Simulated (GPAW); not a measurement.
# H2 in line between two Ni chains: converging a transmission

Aim: the cheapest settings that leave the conductance of H2 in line between two Ni chains unchanged.

Main program and level: GPAW 26.7.0; GPAW LCAO, PAW setups; Landauer transmission from Green's functions with principal layers (ASE), zero bias.

## 1. The structure

The cell holds 16 atoms: 14 Ni and 2 H. Cell: a = 9.000 Å, b = 9.000 Å, c = 31.558 Å, α = 90.0°, β = 90.0°, γ = 90.0°. Regions: left lead, 7 atoms (7 Ni); channel, 2 atoms (2 H); right lead, 7 atoms (7 Ni). Vacuum lies along a and b. The structure is stacked along c, and the current runs across the ab planes.

## 2. The reference run

All settings start at ordinary values; they are then varied in turn, with meshes following the cell where its length changes.

Contents of run.py:

```python
import json
import numpy as np
from ase import Atoms
from ase.transport.calculators import TransportCalculator
from gpaw import GPAW, FermiDirac
from gpaw.lcao.tools import get_lcao_hamiltonian
from scipy.linalg import eigh

# The junction with lead layers at both ends, along the third cell vector
device = Atoms(
    ['Ni', 'Ni', 'Ni', 'Ni', 'Ni', 'Ni', 'Ni', 'H', 'H', 'Ni', 'Ni', 'Ni', 'Ni', 'Ni', 'Ni', 'Ni'],
    positions=[
        [4.50000, 4.50000, 1.08000],
        [4.50000, 4.50000, 3.24000],
        [4.50000, 4.50000, 5.40000],
        [4.50000, 4.50000, 7.56000],
        [4.50000, 4.50000, 9.72000],
        [4.50000, 4.50000, 11.88000],
        [4.50000, 4.50000, 14.04000],
        [4.50000, 4.50000, 15.35390],
        [4.50000, 4.50000, 16.20390],
        [4.50000, 4.50000, 17.51780],
        [4.50000, 4.50000, 19.67780],
        [4.50000, 4.50000, 21.83780],
        [4.50000, 4.50000, 23.99780],
        [4.50000, 4.50000, 26.15780],
        [4.50000, 4.50000, 28.31780],
        [4.50000, 4.50000, 30.47780]],
    cell=[[9.0, 0.0, 0.0], [0.0, 9.0, 0.0], [0.0, 0.0, 31.5578]],
    pbc=True,
    magmoms=[1.0, 1.0, 1.0, 1.0, 1.0, 1.0, 1.0, 0.0, 0.0, 1.0, 1.0, 1.0, 1.0, 1.0, 1.0, 1.0])

# One principal layer of the lead: the first 5 atoms of the device
lead = Atoms(
    ['Ni', 'Ni', 'Ni', 'Ni', 'Ni'],
    positions=[
        [4.50000, 4.50000, 1.08000],
        [4.50000, 4.50000, 3.24000],
        [4.50000, 4.50000, 5.40000],
        [4.50000, 4.50000, 7.56000],
        [4.50000, 4.50000, 9.72000]],
    cell=[[9.0, 0.0, 0.0], [0.0, 9.0, 0.0], [0.0, 0.0, 10.8]],
    pbc=True,
    magmoms=[1.0, 1.0, 1.0, 1.0, 1.0])

settings = dict(mode='lcao', basis='szp(dzp)', xc='LDA', h=0.18,
                occupations=FermiDirac(0.1), maxiter=250,
                mixer=dict(beta=0.05, nmaxold=8, weight=100.0),
                convergence=dict(density=0.0001))
energies = np.arange(-2, 2 + 1e-9, 0.05)
eta = 0.0001
n1, n2 = 1, 1
# k and -k transmit alike, so half of the mesh across the current serves
mesh = [(i, j) for i in range(n1) for j in range(n2) if (i, j) <= (-i % n1, -j % n2)]
weights = np.array([1 if (i, j) == (-i % n1, -j % n2) else 2 for i, j in mesh]) / (n1 * n2)

# [... helper functions left out ...]
fermi_lead = ground_state(lead, (1, 1, 11), 'lead.txt')
fermi_device = ground_state(device, (1, 1, 3), 'device.txt')
# [... loop over the mesh left out, but for ...]
        # Shift the lead onto the potential of the device's first layer
        shift = ((H[:, 0, 0] - H0[:, 0, 0]) / S0[0, 0]).real.mean()
# [...]
kT = 8.617333e-5 * 300
bias = [0.1, 0.2, 0.5, 1.0, 1.5, 2.0]
# [... integrals and printing left out ...]
```

Launch:

```console
OMP_NUM_THREADS=1 OPENBLAS_NUM_THREADS=1 python run.py
```

What it wrote:

```text
basis functions: device 218, principal layer 75
Fermi level: lead -3.4829 eV, device -3.4281 eV; lead shifted by 0.0000 eV
largest coupling past the next layer 9.86e-06 eV, largest misfit of the first layer 0.183 eV
  E-E_F (eV)   T up        T down      [channel counts left out]
    -2.000    1.0675e+00  9.9741e-01
    -1.950    1.0796e+00  9.9595e-01
    -1.900    1.0923e+00  9.9379e-01
    -1.850    1.1051e+00  9.9067e-01
    -1.800    1.1173e+00  1.3554e+00
    -1.750    1.1281e+00  1.0805e+00
    -1.700    1.1394e+00  9.9121e-01
    -1.650    1.1495e+00  9.3351e-01
    -1.600    1.1596e+00  1.0377e+00
    -1.550    1.1705e+00  1.2655e+00
    -1.500    1.1834e+00  1.0094e+00
    -1.450    1.1999e+00  1.0322e+00
    -1.400    1.2217e+00  1.0567e+00
    -1.350    1.2507e+00  1.0844e+00
    -1.300    1.2874e+00  1.1108e+00
    -1.250    1.3347e+00  1.1363e+00
[...]
1.650    2.0690e+00  8.8904e-01
     1.700    2.1067e+00  2.3085e+00
     1.750    2.1551e+00  2.2455e+00
     1.800    2.2050e+00  2.1953e+00
     1.850    2.2497e+00  2.1725e+00
     1.900    2.2855e+00  2.1681e+00
     1.950    2.3110e+00  2.1744e+00
     2.000    2.3265e+00  2.1858e+00
conductance at 300 K: 1.0305 G0 a cell; thermopower -0.7969 uV/K
current from the zero-bias T(E) at 0.1 V: 7.9788 uA
current from the zero-bias T(E) at 0.2 V: 15.926 uA
current from the zero-bias T(E) at 0.5 V: 39.328 uA
current from the zero-bias T(E) at 1.0 V: 76.16 uA
current from the zero-bias T(E) at 1.5 V: 112.01 uA
current from the zero-bias T(E) at 2.0 V: 153.62 uA
```

Run time: 5.7 min. Hardware: 1 thread of Intel Xeon 6975P-C (Granite Rapids), shared host; peak memory 2.1 GiB.

This step gave:

```
conductance                                    : 1.030 G₀
largest coupling past the next principal layer : 9.86e-6 eV
largest misfit of the first principal layer    : 0.1832 eV
shift that aligns the lead                     : 3.89e-5 eV
basis functions of the junction                : 218
basis functions of a principal layer           : 75
transmission at the Fermi level, spin up       : 0.7683
transmission at the Fermi level, spin down     : 1.297
```

Each spin. The transmission, zone mean by energy, zero at the Fermi level:

| energy (eV) | T, spin up | T, spin down |
| --- | --- | --- |
| -2.000 | 1.07 | 0.997 |
| -1.800 | 1.12 | 1.36 |
| -1.600 | 1.16 | 1.04 |
| -1.400 | 1.22 | 1.06 |
| -1.200 | 1.39 | 1.16 |
| -1.000 | 1.53 | 1.21 |
| -0.800 | 1.28 | 1.21 |
| -0.600 | 0.579 | 1.22 |
| -0.400 | 0.637 | 1.23 |
| -0.200 | 0.711 | 1.26 |
| 0.000 | 0.768 | 1.30 |
| 0.200 | 0.808 | 1.23 |
| 0.400 | 0.835 | 1.05 |
| 0.600 | 0.853 | 0.964 |
| 0.800 | 0.866 | 0.851 |
| 1.000 | 0.877 | 0.864 |
| 1.200 | 0.887 | 0.872 |
| 1.400 | 0.895 | 0.879 |
| 1.600 | 2.04 | 0.887 |
| 1.700 | 2.11 | 2.31 |
| 1.800 | 2.20 | 2.20 |
| 2.000 | 2.33 | 2.19 |

Not self-consistent under bias; the bias window is split evenly. Table of current through one cell, from the zero-bias transmission by bias:

| bias (V) | current through one cell, from the zero-bias transmission (μA) |
| --- | --- |
| 0.100 | 7.98 |
| 0.200 | 15.9 |
| 0.500 | 39.3 |
| 1.000 | 76.2 |
| 1.500 | 112 |
| 2.000 | 154 |

Site moment by atom:

| atom | site moment (μB) |
| --- | --- |
| Ni1 | 1.30 |
| Ni2 | 1.30 |
| Ni3 | 1.29 |
| Ni4 | 1.29 |
| Ni5 | 1.31 |
| Ni6 | 1.30 |
| Ni7 | 1.05 |
| H8 | 0.00 |
| H9 | 0.00 |
| Ni10 | 1.05 |
| Ni11 | 1.30 |
| Ni12 | 1.31 |
| Ni13 | 1.29 |
| Ni14 | 1.29 |
| Ni15 | 1.30 |
| Ni16 | 1.30 |

Couplings past the next layer reach 9.9e-6 eV, small enough to drop; the matrix elements of the cell's first layer differ from the bulk lead's by up to 0.18 eV. That layer keeps its own values in the calculation, and only beyond it is the lead taken as perfect. The Fermi levels of lead and junction count from different zeros of potential, one for each periodic cell; with both set to zero, the small remaining shift is what aligns them. By hand: G = 1.030 × 77.48 μS = 79.8 μS, a resistance of 12.5 kΩ; at 0.1 V a linear junction would pass 7.98 μA, and the integral over the bias window gives 7.98 μA.

## 3. Varying the k-points along the lead: lead_nz = 2

The lead's own mesh along the current sets its density and potential; where the lead is aligned to the junction's end layer, a rigid shift drops out.

Changes to run.py since step 2:

```diff
@@ -57,3 +57,3 @@
 # [... helper functions left out ...]
-fermi_lead = ground_state(lead, (1, 1, 11), 'lead.txt')
+fermi_lead = ground_state(lead, (1, 1, 2), 'lead.txt')
 fermi_device = ground_state(device, (1, 1, 3), 'device.txt')
```

What it wrote:

```text
basis functions: device 218, principal layer 75
Fermi level: lead -3.6027 eV, device -3.4280 eV; lead shifted by -0.1298 eV
largest coupling past the next layer 9.84e-06 eV, largest misfit of the first layer 0.432 eV
  E-E_F (eV)   T up        T down      channels up  channels down
    -2.000    1.0721e+00  9.9860e-01    4.0000    1.0000
    -1.950    1.0981e+00  9.9749e-01    4.0000    1.0000
    -1.900    1.1150e+00  9.9540e-01    4.0000    3.0000
    -1.850    1.1190e+00  9.9205e-01    4.0000    3.0000
    -1.800    1.1166e+00  1.1605e+00    4.0000    3.0000
    -1.750    1.1143e+00  1.0491e+00    6.0000    3.0000
    -1.700    1.1138e+00  9.8457e-01    6.0000    5.0000
    -1.650    1.1165e+00  9.6340e-01    6.0000    5.0000
    -1.600    1.1279e+00  1.0577e+00    6.0000    4.0000
    -1.550    1.1554e+00  9.8953e-01    6.0000    4.0000
    -1.500    1.2028e+00  9.8169e-01    6.0000    4.0000
    -1.450    1.2616e+00  1.0016e+00    6.0000    4.0000
    -1.400    1.3049e+00  1.0492e+00    6.0000    4.0000
    -1.350    1.3069e+00  1.0972e+00    4.0000    4.0000
    -1.300    1.2787e+00  1.1287e+00    4.0000    4.0000
    -1.250    1.2548e+00  1.1396e+00    4.0000    4.0000
[...]
1.650    2.0300e+00  8.8830e-01    3.0000    1.0000
     1.700    2.0209e+00  2.8700e+00    3.0000    3.0000
     1.750    2.0820e+00  2.3737e+00    3.0000    3.0000
     1.800    2.1686e+00  2.1174e+00    3.0000    3.0000
     1.850    2.2530e+00  2.0344e+00    3.0000    3.0000
     1.900    2.3185e+00  2.0377e+00    3.0000    3.0000
     1.950    2.3583e+00  2.0859e+00    3.0000    3.0000
     2.000    2.3734e+00  2.1526e+00    3.0000    3.0000
conductance at 300 K: 0.99402 G0 a cell; thermopower -3.22 uV/K
current from the zero-bias T(E) at 0.1 V: 7.7214 uA
current from the zero-bias T(E) at 0.2 V: 15.545 uA
current from the zero-bias T(E) at 0.5 V: 39.363 uA
current from the zero-bias T(E) at 1.0 V: 75.528 uA
current from the zero-bias T(E) at 1.5 V: 109.62 uA
current from the zero-bias T(E) at 2.0 V: 149.35 uA
```

Elapsed: 6.1 min, on 1 thread; peak memory 2 GiB.

Numbers from this step:

| Item | Value |
| --- | --- |
| conductance | 0.9940 G₀ |
| largest coupling past the next principal layer | 9.84e-6 eV |
| largest misfit of the first principal layer | 0.4316 eV |
| shift that aligns the lead | -0.1298 eV |
| transmission at the Fermi level, spin up | 0.7677 |
| lead channels, spin up | 1 |
| transmission at the Fermi level, spin down | 1.202 |
| lead channels, spin down | 4 |

Each spin. The transmission, zone mean by energy, zero at the Fermi level:

| energy (eV) | T, spin up | T, spin down |
| --- | --- | --- |
| -2.00 | 1.07 | 0.999 |
| -1.85 | 1.12 | 0.992 |
| -1.70 | 1.11 | 0.985 |
| -1.60 | 1.13 | 1.06 |
| -1.45 | 1.26 | 1.00 |
| -1.30 | 1.28 | 1.13 |
| -1.15 | 1.26 | 1.16 |
| -1.05 | 1.51 | 1.20 |
| -1.00 | 1.75 | 1.21 |
| -0.90 | 1.42 | 1.24 |
| -0.80 | 0.944 | 1.23 |
| -0.75 | 0.640 | 1.21 |
| -0.60 | 0.567 | 1.16 |
| -0.50 | 0.597 | 1.19 |
| -0.35 | 0.655 | 1.30 |
| -0.20 | 0.710 | 1.27 |
| -0.05 | 0.755 | 1.19 |
| 0.00 | 0.768 | 1.20 |
| 0.05 | 0.779 | 1.26 |
| 0.20 | 0.808 | 1.37 |
| 0.35 | 0.830 | 0.985 |
| 0.50 | 0.845 | 0.882 |
| 0.60 | 0.853 | 1.03 |
| 0.75 | 0.863 | 0.847 |
| 0.90 | 0.871 | 0.858 |
| 1.05 | 0.878 | 0.866 |
| 1.15 | 0.883 | 0.869 |
| 1.30 | 0.890 | 0.874 |
| 1.45 | 0.896 | 0.880 |
| 1.60 | 2.22 | 0.886 |
| 1.70 | 2.02 | 2.87 |
| 1.85 | 2.25 | 2.03 |
| 2.00 | 2.37 | 2.15 |

Crossings of the lead's bands, unfolded to its shortest repeat. Open channels, zone mean against energy, zero at the Fermi level:

| energy (eV) | channels, spin up | channels, spin down |
| --- | --- | --- |
| -2.00 | 4 | 1 |
| -1.85 | 4 | 3 |
| -1.70 | 6 | 5 |
| -1.60 | 6 | 4 |
| -1.45 | 6 | 4 |
| -1.30 | 4 | 4 |
| -1.15 | 4 | 4 |
| -1.05 | 4 | 4 |
| -0.90 | 3 | 4 |
| -0.75 | 1 | 4 |
| -0.60 | 1 | 4 |
| -0.50 | 1 | 4 |
| -0.35 | 1 | 6 |
| -0.20 | 1 | 6 |
| -0.05 | 1 | 4 |
| 0.00 | 1 | 4 |
| 0.05 | 1 | 4 |
| 0.20 | 1 | 4 |
| 0.35 | 1 | 3 |
| 0.50 | 1 | 3 |
| 0.60 | 1 | 1 |
| 0.75 | 1 | 1 |
| 0.90 | 1 | 1 |
| 1.05 | 1 | 1 |
| 1.15 | 1 | 1 |
| 1.30 | 1 | 1 |
| 1.45 | 1 | 1 |
| 1.60 | 3 | 1 |
| 1.70 | 3 | 3 |
| 1.85 | 3 | 3 |
| 2.00 | 3 | 3 |

Not self-consistent under bias; the bias window is split evenly. Current through one cell, from the zero-bias transmission against bias:

| bias (V) | current through one cell, from the zero-bias transmission (μA) |
| --- | --- |
| 0.100 | 7.72 |
| 0.200 | 15.5 |
| 0.500 | 39.4 |
| 1.000 | 75.5 |
| 1.500 | 110 |
| 2.000 | 149 |

The conductance, 0.994 G₀, lies 3.5 % below that of the base run. The first layer now differs from the lead by 0.43 eV after a shift of -0.13 eV, a far poorer match of lead and junction than at the start, whatever the conductance shows.

## 4. Varying the k-points along the lead: lead_nz = 4

Changes to run.py since step 3:

```diff
@@ -57,3 +57,3 @@
 # [... helper functions left out ...]
-fermi_lead = ground_state(lead, (1, 1, 2), 'lead.txt')
+fermi_lead = ground_state(lead, (1, 1, 4), 'lead.txt')
 fermi_device = ground_state(device, (1, 1, 3), 'device.txt')
```

What it wrote:

```text
basis functions: device 218, principal layer 75
Fermi level: lead -3.4497 eV, device -3.4280 eV; lead shifted by 0.0284 eV
largest coupling past the next layer 9.87e-06 eV, largest misfit of the first layer 0.240 eV
  E-E_F (eV)   T up        T down      channels up  channels down
    -2.000    1.0660e+00  9.9730e-01    4.0000    1.0000
    -1.950    1.0771e+00  9.9590e-01    4.0000    1.0000
    -1.900    1.0894e+00  9.9383e-01    4.0000    1.0000
    -1.850    1.1027e+00  9.9082e-01    4.0000    1.0000
    -1.800    1.1163e+00  9.8712e-01    4.0000    1.0000
    -1.750    1.1308e+00  1.0944e+00    4.0000    3.0000
    -1.700    1.1416e+00  9.9317e-01    4.0000    3.0000
    -1.650    1.1531e+00  9.2174e-01    4.0000    3.0000
    -1.600    1.1624e+00  1.0330e+00    4.0000    5.0000
    -1.550    1.1708e+00  1.1865e+00    6.0000    5.0000
    -1.500    1.1799e+00  1.0128e+00    6.0000    4.0000
    -1.450    1.1923e+00  1.0365e+00    6.0000    4.0000
    -1.400    1.2114e+00  1.0570e+00    6.0000    4.0000
    -1.350    1.2409e+00  1.0813e+00    6.0000    4.0000
    -1.300    1.2850e+00  1.1068e+00    6.0000    4.0000
    -1.250    1.3436e+00  1.1356e+00    6.0000    4.0000
[...]
1.650    2.0487e+00  8.8945e-01    3.0000    1.0000
     1.700    2.0668e+00  2.0882e+00    3.0000    3.0000
     1.750    2.1241e+00  2.1967e+00    3.0000    3.0000
     1.800    2.1902e+00  2.2171e+00    3.0000    3.0000
     1.850    2.2499e+00  2.2171e+00    3.0000    3.0000
     1.900    2.2958e+00  2.2103e+00    3.0000    3.0000
     1.950    2.3261e+00  2.2019e+00    3.0000    3.0000
     2.000    2.3419e+00  2.1947e+00    3.0000    3.0000
conductance at 300 K: 1.0359 G0 a cell; thermopower -0.3146 uV/K
current from the zero-bias T(E) at 0.1 V: 8.0175 uA
current from the zero-bias T(E) at 0.2 V: 15.985 uA
current from the zero-bias T(E) at 0.5 V: 39.331 uA
current from the zero-bias T(E) at 1.0 V: 76.175 uA
current from the zero-bias T(E) at 1.5 V: 111.95 uA
current from the zero-bias T(E) at 2.0 V: 153.49 uA
```

Wall time 5.9 min (1 thread); peak memory 2.1 GiB.

This step gave:

| Property | Result |
| --- | --- |
| conductance | 1.036 G₀ |
| largest coupling past the next principal layer | 9.87e-6 eV |
| largest misfit of the first principal layer | 0.2401 eV |
| shift that aligns the lead | 0.02844 eV |
| transmission at the Fermi level, spin up | 0.7691 |
| transmission at the Fermi level, spin down | 1.311 |
| lead channels, spin down | 6 |

Each spin. Table of transmission, zone mean by energy, zero at the Fermi level:

| energy (eV) | T, spin up | T, spin down |
| --- | --- | --- |
| -2.00 | 1.07 | 0.997 |
| -1.90 | 1.09 | 0.994 |
| -1.80 | 1.12 | 0.987 |
| -1.70 | 1.14 | 0.993 |
| -1.55 | 1.17 | 1.19 |
| -1.45 | 1.19 | 1.04 |
| -1.35 | 1.24 | 1.08 |
| -1.25 | 1.34 | 1.14 |
| -1.15 | 1.47 | 1.18 |
| -1.05 | 1.51 | 1.20 |
| -0.90 | 1.44 | 1.20 |
| -0.80 | 1.32 | 1.21 |
| -0.70 | 0.751 | 1.22 |
| -0.60 | 0.578 | 1.23 |
| -0.50 | 0.598 | 1.23 |
| -0.40 | 0.638 | 1.23 |
| -0.25 | 0.696 | 1.24 |
| -0.15 | 0.729 | 1.28 |
| -0.05 | 0.757 | 1.31 |
| 0.00 | 0.769 | 1.31 |
| 0.05 | 0.780 | 1.30 |
| 0.15 | 0.800 | 1.24 |
| 0.25 | 0.815 | 1.18 |
| 0.40 | 0.834 | 1.06 |
| 0.50 | 0.844 | 1.02 |
| 0.60 | 0.852 | 0.941 |
| 0.70 | 0.860 | 0.863 |
| 0.80 | 0.866 | 0.851 |
| 0.90 | 0.872 | 0.858 |
| 1.05 | 0.880 | 0.867 |
| 1.15 | 0.885 | 0.871 |
| 1.25 | 0.889 | 0.875 |
| 1.35 | 0.894 | 0.879 |
| 1.45 | 0.897 | 0.883 |
| 1.55 | 0.901 | 0.886 |
| 1.70 | 2.07 | 2.09 |
| 1.80 | 2.19 | 2.22 |
| 1.90 | 2.30 | 2.21 |
| 2.00 | 2.34 | 2.19 |

Crossings of the lead's bands, unfolded to its shortest repeat. Open channels, zone mean against energy, zero at the Fermi level:

| energy (eV) | channels, spin up | channels, spin down |
| --- | --- | --- |
| -2.00 | 4 | 1 |
| -1.90 | 4 | 1 |
| -1.80 | 4 | 1 |
| -1.70 | 4 | 3 |
| -1.55 | 6 | 5 |
| -1.45 | 6 | 4 |
| -1.35 | 6 | 4 |
| -1.25 | 6 | 4 |
| -1.15 | 4 | 4 |
| -1.05 | 4 | 4 |
| -0.90 | 4 | 4 |
| -0.80 | 4 | 4 |
| -0.70 | 3 | 4 |
| -0.60 | 3 | 4 |
| -0.50 | 1 | 4 |
| -0.40 | 1 | 4 |
| -0.25 | 1 | 6 |
| -0.15 | 1 | 6 |
| -0.05 | 1 | 6 |
| 0.00 | 1 | 6 |
| 0.05 | 1 | 6 |
| 0.15 | 1 | 4 |
| 0.25 | 1 | 4 |
| 0.40 | 1 | 4 |
| 0.50 | 1 | 3 |
| 0.60 | 1 | 3 |
| 0.70 | 1 | 3 |
| 0.80 | 1 | 1 |
| 0.90 | 1 | 1 |
| 1.05 | 1 | 1 |
| 1.15 | 1 | 1 |
| 1.25 | 1 | 1 |
| 1.35 | 1 | 1 |
| 1.45 | 1 | 1 |
| 1.55 | 1 | 1 |
| 1.70 | 3 | 3 |
| 1.80 | 3 | 3 |
| 1.90 | 3 | 3 |
| 2.00 | 3 | 3 |

Not self-consistent under bias; the bias window is split evenly. Current through one cell, from the zero-bias transmission against bias:

| bias (V) | current through one cell, from the zero-bias transmission (μA) |
| --- | --- |
| 0.100 | 8.02 |
| 0.200 | 16.0 |
| 0.500 | 39.3 |
| 1.000 | 76.2 |
| 1.500 | 112 |
| 2.000 | 153 |

The conductance, 1.04 G₀, lies 0.5 % above that of the base run.

## 5. Varying the k-points along the lead: lead_nz = 8

Changes to run.py since step 4:

```diff
@@ -57,3 +57,3 @@
 # [... helper functions left out ...]
-fermi_lead = ground_state(lead, (1, 1, 4), 'lead.txt')
+fermi_lead = ground_state(lead, (1, 1, 8), 'lead.txt')
 fermi_device = ground_state(device, (1, 1, 3), 'device.txt')
```

What it wrote:

```text
basis functions: device 218, principal layer 75
Fermi level: lead -3.4813 eV, device -3.4282 eV; lead shifted by 0.0002 eV
largest coupling past the next layer 9.86e-06 eV, largest misfit of the first layer 0.185 eV
  E-E_F (eV)   T up        T down      [channel counts left out]
    -2.000    1.0673e+00  9.9741e-01
    -1.950    1.0794e+00  9.9595e-01
    -1.900    1.0921e+00  9.9379e-01
[...]
1.950    2.3073e+00  2.1731e+00
     2.000    2.3225e+00  2.1854e+00
conductance at 300 K: 1.0306 G0 a cell; thermopower -0.7905 uV/K
current from the zero-bias T(E) at 0.1 V: 7.9798 uA
current from the zero-bias T(E) at 0.2 V: 15.927 uA
current from the zero-bias T(E) at 0.5 V: 39.326 uA
current from the zero-bias T(E) at 1.0 V: 76.154 uA
current from the zero-bias T(E) at 1.5 V: 111.99 uA
current from the zero-bias T(E) at 2.0 V: 153.58 uA
```

Run time: 5.4 min. Hardware: 1 thread; peak memory 2.1 GiB.

Each spin. Table of transmission, zone mean by energy, zero at the Fermi level:

| energy (eV) | T, spin up | T, spin down |
| --- | --- | --- |
| -2.00 | 1.07 | 0.997 |
| -1.85 | 1.10 | 0.991 |
| -1.70 | 1.14 | 0.991 |
| -1.60 | 1.16 | 1.04 |
| -1.45 | 1.20 | 1.03 |
| -1.30 | 1.29 | 1.11 |
| -1.15 | 1.44 | 1.18 |
| -1.05 | 1.52 | 1.20 |
| -1.00 | 1.53 | 1.21 |
| -0.90 | 1.46 | 1.21 |
| -0.75 | 0.984 | 1.21 |
| -0.60 | 0.578 | 1.22 |
| -0.50 | 0.598 | 1.22 |
| -0.35 | 0.656 | 1.24 |
| -0.20 | 0.711 | 1.26 |
| -0.05 | 0.756 | 1.29 |
| 0.00 | 0.768 | 1.30 |
| 0.05 | 0.780 | 1.29 |
| 0.20 | 0.808 | 1.23 |
| 0.35 | 0.829 | 1.12 |
| 0.50 | 0.845 | 1.00 |
| 0.60 | 0.853 | 0.963 |
| 0.75 | 0.863 | 0.846 |
| 0.90 | 0.872 | 0.858 |
| 1.05 | 0.879 | 0.866 |
| 1.15 | 0.884 | 0.870 |
| 1.30 | 0.891 | 0.876 |
| 1.45 | 0.896 | 0.881 |
| 1.60 | 2.02 | 0.887 |
| 1.70 | 2.12 | 2.32 |
| 1.85 | 2.25 | 2.17 |
| 2.00 | 2.32 | 2.19 |

The conductance equals that of the base run to 0.2 %.

[end of part 1 of 4]

[Logs are printed without paths, hosts, clocks, repeated set-up lines and the standing remarks that a program may print on its own settings, such as how far it seeks lower states.]

[Hosts, paths, dates, database ids (printed as entryN), source tags and the programs' standing remarks are cut or masked in the printed files.]
